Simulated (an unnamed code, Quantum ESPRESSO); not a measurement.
**Quantum ESPRESSO and the unnamed code on the carriers of SnCl2 (invented, CdI2 type)**

How far can the band-edge numbers of SnCl2 (invented, CdI2 type) be trusted? Compute them twice, with different programs.

Program: Quantum ESPRESSO 7.5 and the unnamed code. Level of theory: DFT PBEsol, scalar-relativistic, plane waves, PseudoDojo norm-conserving pseudopotentials. Results are calculated unless marked as measured.

## (1) The starting structure

Symmetry: P-3m1, No. 164, trigonal system. Conventional cell: a = 4.172 Å, b = 4.172 Å, c = 6.155 Å, α = 90.00°, β = 90.00°, γ = 120.00°. Sn has 6 Cl at 2.84 Å nearest. Nearest to Cl lie 3 Sn at 2.84 Å. Farther neighbours and most contacts between anions are not listed.

## (2) Ground state, Quantum ESPRESSO

The self-consistent density of the unstrained cell, on which its band runs build.

scf.in reads:

```
&CONTROL
  calculation = 'scf'
  prefix      = 'x'
  outdir      = './tmp'
  pseudo_dir  = './pseudo'
  tprnfor     = .true.
  tstress     = .true.
/
&SYSTEM
  ibrav       = 0
  nat         = 3
  ntyp        = 2
  ecutwfc     = 72.0
  occupations = 'fixed'
  nbnd        = 16
/
&ELECTRONS
  conv_thr         = 1.0d-12
  mixing_beta      = 0.7
  electron_maxstep = 100
/
ATOMIC_SPECIES
 Sn    118.7100  Sn.upf
 Cl     35.4500  Cl.upf
CELL_PARAMETERS angstrom
     4.172219338    0.000000000    0.000000000
    -2.086109669    3.613247937    0.000000000
     0.000000000    0.000000000    6.154835671
ATOMIC_POSITIONS crystal
 Sn     0.000000000   0.000000000   0.000000000
 Cl     0.333333333   0.666666667   0.245256746
 Cl     0.666666667   0.333333333   0.754743254
K_POINTS automatic
 9 9 4 0 0 0
```

The run is started by

```
OMP_NUM_THREADS=1 mpirun -n 4 pw.x -nk 4 -in scf.in > scf.out
```

The log of the run:

```text
Program PWSCF v.7.5

     This program is part of the open-source Quantum ESPRESSO suite
     for quantum simulation of materials; please cite
         "P. Giannozzi et al., J. Phys.:Condens. Matter 21 395502 (2009);
         "P. Giannozzi et al., J. Phys.:Condens. Matter 29 465901 (2017);
         "P. Giannozzi et al., J. Chem. Phys. 152 154105 (2020);
     in publications or presentations arising from this work. More details at

     Message from routine setup:
     using ibrav=0 with symmetry is DISCOURAGED, use correct ibrav instead

     G-vector sticks info
     --------------------
     sticks:   dense  smooth     PW     G-vecs:    dense   smooth      PW
     Sum        1237    1237    361                51639    51639    7953

     Using Slab Decomposition

     bravais-lattice index     =            0
     lattice parameter (alat)  =       7.8844  a.u.
     unit-cell volume          =     626.1494 (a.u.)^3
     number of atoms/cell      =            3
     number of atomic types    =            2
     number of electrons       =        28.00
     number of Kohn-Sham states=           16
     kinetic-energy cutoff     =      72.0000  Ry
     charge density cutoff     =     288.0000  Ry
     scf convergence threshold =      1.0E-12
     mixing beta               =       0.7000
     number of iterations used =            8  plain     mixing
     Exchange-correlation= PBESOL
                           (   1   4  10   8   0   0   0)

     celldm(1)=   7.884352  celldm(2)=   0.000000  celldm(3)=   0.000000
     celldm(4)=   0.000000  celldm(5)=   0.000000  celldm(6)=   0.000000

     crystal axes: (cart. coord. in units of alat)
               a(1) = (   1.000000   0.000000   0.000000 )
               a(2) = (  -0.500000   0.866025   0.000000 )
               a(3) = (   0.000000   0.000000   1.475195 )

     reciprocal axes: (cart. coord. in units 2 pi/alat)
               b(1) = (  1.000000  0.577350 -0.000000 )
               b(2) = (  0.000000  1.154701  0.000000 )
               b(3) = (  0.000000 -0.000000  0.677877 )

     PseudoPot. # 1 for Sn read from file:
     ./pseudo/Sn.upf
     Pseudo is Norm-conserving + core correction, Zval = 14.0
     Using radial grid of 1628 points,  6 beta functions with:
                l(1) =   0
                l(2) =   0
                l(3) =   1
                l(4) =   1
                l(5) =   2
                l(6) =   2

     PseudoPot. # 2 for Cl read from file:
     ./pseudo/Cl.upf
     Pseudo is Norm-conserving + core correction, Zval =  7.0
     Using radial grid of 1028 points,  6 beta functions with:
                l(1) =   0
                l(2) =   0
                l(3) =   1
                l(4) =   1
                l(5) =   2
                l(6) =   2

     atomic species   valence    mass     pseudopotential
     Sn               14.00   118.71000     Sn( 1.00)
     Cl                7.00    35.45000     Cl( 1.00)

     12 Sym. Ops., with inversion, found

   Cartesian axes

     site n.     atom                  positions (alat units)
         1        Sn     tau(   1) = (   0.0000000   0.0000000   0.0000000  )
         2        Cl     tau(   2) = (  -0.0000000   0.5773503   0.3618014  )
         3        Cl     tau(   3) = (   0.5000000   0.2886751   1.1133932  )

     number of k points=    43
                       cart. coord. in units 2pi/alat
        k(    1) = (   0.0000000   0.0000000   0.0000000), wk =   0.0061728
        k(    2) = (   0.0000000   0.0000000   0.1694692), wk =   0.0123457
        k(    3) = (   0.0000000   0.0000000  -0.3389383), wk =   0.0061728
        k(    4) = (   0.0000000   0.1283001   0.0000000), wk =   0.0370370
        k(    5) = (   0.0000000   0.1283001   0.1694692), wk =   0.0370370
        k(    6) = (   0.0000000   0.1283001  -0.3389383), wk =   0.0370370
        k(    7) = (   0.0000000   0.2566001   0.0000000), wk =   0.0370370
        k(    8) = (   0.0000000   0.2566001   0.1694692), wk =   0.0370370
        k(    9) = (   0.0000000   0.2566001  -0.3389383), wk =   0.0370370
        k(   10) = (   0.0000000   0.3849002   0.0000000), wk =   0.0370370
        k(   11) = (   0.0000000   0.3849002   0.1694692), wk =   0.0370370
        k(   12) = (   0.0000000   0.3849002  -0.3389383), wk =   0.0370370
        k(   13) = (   0.0000000   0.5132002   0.0000000), wk =   0.0370370
        k(   14) = (   0.0000000   0.5132002   0.1694692), wk =   0.0370370
        k(   15) = (   0.0000000   0.5132002  -0.3389383), wk =   0.0370370
        k(   16) = (   0.1111111   0.1924501   0.0000000), wk =   0.0370370
[...]
k(   36) = (   0.3333333   0.5773503  -0.3389383), wk =   0.0123457
        k(   37) = (   0.0000000   0.1283001  -0.1694692), wk =   0.0370370
        k(   38) = (   0.0000000   0.2566001  -0.1694692), wk =   0.0370370
        k(   39) = (   0.0000000   0.3849002  -0.1694692), wk =   0.0370370
        k(   40) = (   0.0000000   0.5132002  -0.1694692), wk =   0.0370370
        k(   41) = (  -0.1111111   0.3207501  -0.1694692), wk =   0.0740741
        k(   42) = (  -0.1111111   0.4490502  -0.1694692), wk =   0.0740741
        k(   43) = (  -0.2222222   0.5132002  -0.1694692), wk =   0.0740741

     Dense  grid:    51639 G-vectors     FFT dimensions: (  45,  45,  64)

     Initial potential from superposition of free atoms

     starting charge      27.9986, renormalised to      28.0000
     Starting wfcs are   17 randomized atomic wfcs

     per-process dynamical memory:    54.4 Mb

     Self-consistent Calculation

     iteration #  1     ecut=    72.00 Ry     beta= 0.70
     Davidson diagonalization with overlap
     ethr =  1.00E-02,  avg # of iterations =  2.0

     Threshold (ethr) on eigenvalues was too large:
     Diagonalizing with lowered threshold

     Davidson diagonalization with overlap
     ethr =  4.77E-04,  avg # of iterations =  2.5

     total energy              =    -222.84980074 Ry
     estimated scf accuracy    <       0.11779908 Ry

     iteration #  2     ecut=    72.00 Ry     beta= 0.70
     Davidson diagonalization with overlap
     ethr =  4.21E-04,  avg # of iterations =  2.9

     total energy              =    -222.88002059 Ry
     estimated scf accuracy    <       0.10110039 Ry

     iteration #  3     ecut=    72.00 Ry     beta= 0.70
     Davidson diagonalization with overlap
     ethr =  3.61E-04,  avg # of iterations =  2.0

     total energy              =    -222.90102791 Ry
     estimated scf accuracy    <       0.00063810 Ry

     iteration #  4     ecut=    72.00 Ry     beta= 0.70
     Davidson diagonalization with overlap
[...]
estimated scf accuracy    <       0.00000001 Ry

     iteration #  8     ecut=    72.00 Ry     beta= 0.70
     Davidson diagonalization with overlap
     ethr =  5.06E-11,  avg # of iterations =  5.1

     total energy              =    -222.90131845 Ry
     estimated scf accuracy    <       0.00000003 Ry

     iteration #  9     ecut=    72.00 Ry     beta= 0.70
     Davidson diagonalization with overlap
     ethr =  5.06E-11,  avg # of iterations =  3.0

     total energy              =    -222.90131846 Ry
     estimated scf accuracy    <          4.0E-09 Ry

     iteration # 10     ecut=    72.00 Ry     beta= 0.70
     Davidson diagonalization with overlap
     ethr =  1.43E-11,  avg # of iterations =  2.0

     total energy              =    -222.90131846 Ry
     estimated scf accuracy    <          6.3E-10 Ry

     iteration # 11     ecut=    72.00 Ry     beta= 0.70
     Davidson diagonalization with overlap
     ethr =  2.23E-12,  avg # of iterations =  3.1

     total energy              =    -222.90131846 Ry
     estimated scf accuracy    <          1.7E-11 Ry

     iteration # 12     ecut=    72.00 Ry     beta= 0.70
     Davidson diagonalization with overlap
     ethr =  1.00E-13,  avg # of iterations =  2.6

     End of self-consistent calculation

          k = 0.0000 0.0000 0.0000 (  6487 PWs)   bands (ev):

   -17.3884 -17.3749 -17.3749 -17.3674 -17.3674 -11.4903 -10.9272  -2.7555
     0.9209   0.9209   0.9578   0.9578   1.5052   1.9890   5.4863   7.2313

          k = 0.0000 0.0000 0.1695 (  6481 PWs)   bands (ev):

   -17.3884 -17.3749 -17.3749 -17.3674 -17.3674 -11.4489 -10.9779  -2.6855
     0.8780   0.8780   1.0081   1.0081   1.0511   2.4534   5.3909   7.1764

          k = 0.0000 0.0000-0.3389 (  6488 PWs)   bands (ev):

   -17.3883 -17.3749 -17.3749 -17.3674 -17.3674 -11.3963 -11.0396  -2.6112
     0.7786   0.8565   0.8565   1.0371   1.0371   2.7413   5.2851   7.1232

          k = 0.0000 0.1283 0.0000 (  6465 PWs)   bands (ev):

   -17.3872 -17.3781 -17.3748 -17.3677 -17.3656 -11.4497 -10.9100  -2.7858
     0.4356   0.6887   0.8390   1.0982   1.4837   2.3864   5.7840   6.9545

          k = 0.0000 0.1283 0.1695 (  6471 PWs)   bands (ev):

   -17.3872 -17.3781 -17.3748 -17.3677 -17.3656 -11.4098 -10.9581  -2.7393
     0.5329   0.7461   0.7939   1.0356   1.1956   2.6002   5.7140   7.0138

          k = 0.0000 0.1283-0.3389 (  6490 PWs)   bands (ev):

   -17.3871 -17.3781 -17.3748 -17.3677 -17.3656 -11.3594 -11.0166  -2.6845
     0.5364   0.7274   0.8302   0.9610   1.0638   2.7895   5.6056   7.1009

          k = 0.0000 0.2566 0.0000 (  6450 PWs)   bands (ev):

   -17.3878 -17.3830 -17.3752 -17.3680 -17.3603 -11.3390 -10.8709  -2.8992
    -0.1321   0.4048   0.4877   1.1597   1.4030   2.8185   6.1718   6.9355

          k = 0.0000 0.2566 0.1695 (  6476 PWs)   bands (ev):

   -17.3878 -17.3830 -17.3752 -17.3680 -17.3603 -11.3035 -10.9117  -2.9061
     0.0760   0.4699   0.4770   1.0751   1.1836   2.7237   6.2940   7.0937

          k = 0.0000 0.2566-0.3389 (  6446 PWs)   bands (ev):

[...]
k = 0.0000 0.3849 0.0000 (  6462 PWs)   bands (ev):

[...]
k = 0.0000 0.3849 0.1695 (  6465 PWs)   bands (ev):

[...]
k = 0.0000 0.3849-0.3389 (  6456 PWs)   bands (ev):

[...]
k = 0.0000 0.5132 0.0000 (  6470 PWs)   bands (ev):

[...]
k = 0.0000 0.5132 0.1695 (  6447 PWs)   bands (ev):

[...]
k = 0.0000 0.5132-0.3389 (  6444 PWs)   bands (ev):

[...]
k = 0.1111 0.1925 0.0000 (  6459 PWs)   bands (ev):

[...]
k = 0.1111 0.1925 0.1695 (  6476 PWs)   bands (ev):

[...]
k = 0.1111 0.1925-0.3389 (  6488 PWs)   bands (ev):

[...]
k = 0.1111 0.3208 0.0000 (  6450 PWs)   bands (ev):

[...]
k = 0.1111 0.3208 0.1695 (  6458 PWs)   bands (ev):

[...]
k = 0.1111 0.3208-0.3389 (  6474 PWs)   bands (ev):

[...]
k = 0.1111 0.4491 0.0000 (  6451 PWs)   bands (ev):

[...]
k = 0.1111 0.4491 0.1695 (  6456 PWs)   bands (ev):

[...]
k = 0.1111 0.4491-0.3389 (  6444 PWs)   bands (ev):

[...]
k = 0.1111 0.5774 0.0000 (  6480 PWs)   bands (ev):

[...]
k = 0.1111 0.5774 0.1695 (  6450 PWs)   bands (ev):

[...]
k = 0.1111 0.5774-0.3389 (  6438 PWs)   bands (ev):

[...]
k = 0.2222 0.3849 0.0000 (  6449 PWs)   bands (ev):

[...]
k = 0.2222 0.3849 0.1695 (  6445 PWs)   bands (ev):

[...]
k = 0.2222 0.3849-0.3389 (  6458 PWs)   bands (ev):

[...]
k = 0.2222 0.5132 0.0000 (  6469 PWs)   bands (ev):

[...]
k = 0.2222 0.5132 0.1695 (  6452 PWs)   bands (ev):

[...]
k = 0.2222 0.5132-0.3389 (  6462 PWs)   bands (ev):

[...]
k = 0.3333 0.5774 0.0000 (  6480 PWs)   bands (ev):

[...]
k = 0.3333 0.5774 0.1695 (  6447 PWs)   bands (ev):

[...]
k = 0.3333 0.5774-0.3389 (  6468 PWs)   bands (ev):

[...]
k = 0.0000 0.1283-0.1695 (  6471 PWs)   bands (ev):

[...]
k = 0.0000 0.2566-0.1695 (  6476 PWs)   bands (ev):

[...]
k = 0.0000 0.3849-0.1695 (  6465 PWs)   bands (ev):

[...]
k = 0.0000 0.5132-0.1695 (  6447 PWs)   bands (ev):

   -17.4031 -17.3807 -17.3766 -17.3661 -17.3498 -11.0565 -10.8571  -3.2503
    -0.8686   0.0756   0.3691   1.0780   1.2143   2.7768   6.2536   7.9277

          k =-0.1111 0.3208-0.1695 (  6458 PWs)   bands (ev):

   -17.3917 -17.3822 -17.3765 -17.3679 -17.3567 -11.2144 -10.8804  -3.0055
    -0.4475   0.1448   0.5322   0.9797   1.3287   2.9728   6.3506   7.1635

          k =-0.1111 0.4491-0.1695 (  6456 PWs)   bands (ev):

   -17.3989 -17.3802 -17.3779 -17.3666 -17.3525 -11.0848 -10.8577  -3.1879
    -0.7712  -0.0097   0.3482   0.9763   1.2838   2.9485   6.4150   7.6332

          k =-0.2222 0.5132-0.1695 (  6452 PWs)   bands (ev):

   -17.3961 -17.3833 -17.3775 -17.3647 -17.3551 -10.9911 -10.8685  -3.2647
    -0.6940  -0.3428   0.1304   0.9519   1.2201   3.0478   6.9853   7.5854

     highest occupied, lowest unoccupied level (ev):     3.2281    5.2851

!    total energy              =    -222.90131846 Ry
     estimated scf accuracy    <          4.1E-13 Ry

     The total energy is the sum of the following terms:
     one-electron contribution =    -105.54572775 Ry
     hartree contribution      =      65.24251837 Ry
     xc contribution           =     -61.29021857 Ry
     ewald contribution        =    -121.30789050 Ry

     convergence has been achieved in  12 iterations

     Forces acting on atoms (cartesian axes, Ry/au):

     atom    1 type  1   force =     0.00000000   -0.00000000    0.00000000
     atom    2 type  2   force =     0.00000000    0.00000000   -0.00000077
     atom    3 type  2   force =    -0.00000000    0.00000000    0.00000077

     Total force =     0.000001     Total SCF correction =     0.000001
     SCF correction compared to forces is large: reduce conv_thr to get better values

     Computing stress (Cartesian axis) and pressure

          total   stress  (Ry/bohr**3)                   (kbar)     P=        2.10
   0.00002013   0.00000000   0.00000000            2.96        0.00        0.00
   0.00000000   0.00002013   0.00000000            0.00        2.96        0.00
  -0.00000000  -0.00000000   0.00000251           -0.00       -0.00        0.37

     Writing all to output data dir ./tmp/x.save/ :
     XML data file, charge density, pseudopotentials, collected wavefunctions

   JOB DONE.
```

Elapsed: 27 s, on 4 MPI ranks of Arm Neoverse V1, shared host; peak memory 0.11 GiB.

This step gave:

```
free energy                  : -3032.7269 eV
energy per atom              : -1010.9090 eV
volume per atom              : 30.93 Å³
pressure                     : 0.2097 GPa
gap on the ground-state mesh : 2.057 eV
```

At this level the gap is 2.06 eV on the k-mesh of the self-consistent run, which can miss the band edges.

(Continued in part 2 of 4.)

[Launcher and loader lines and one remark on files are left out of these logs.]

[Logs are printed without paths, hosts, clocks, repeated set-up lines and the standing remarks that a program may print on its own settings, such as how far it seeks lower states.]

[Hosts, paths, dates, database ids (printed as entryN), source tags and the programs' standing remarks are cut or masked in the printed files.]
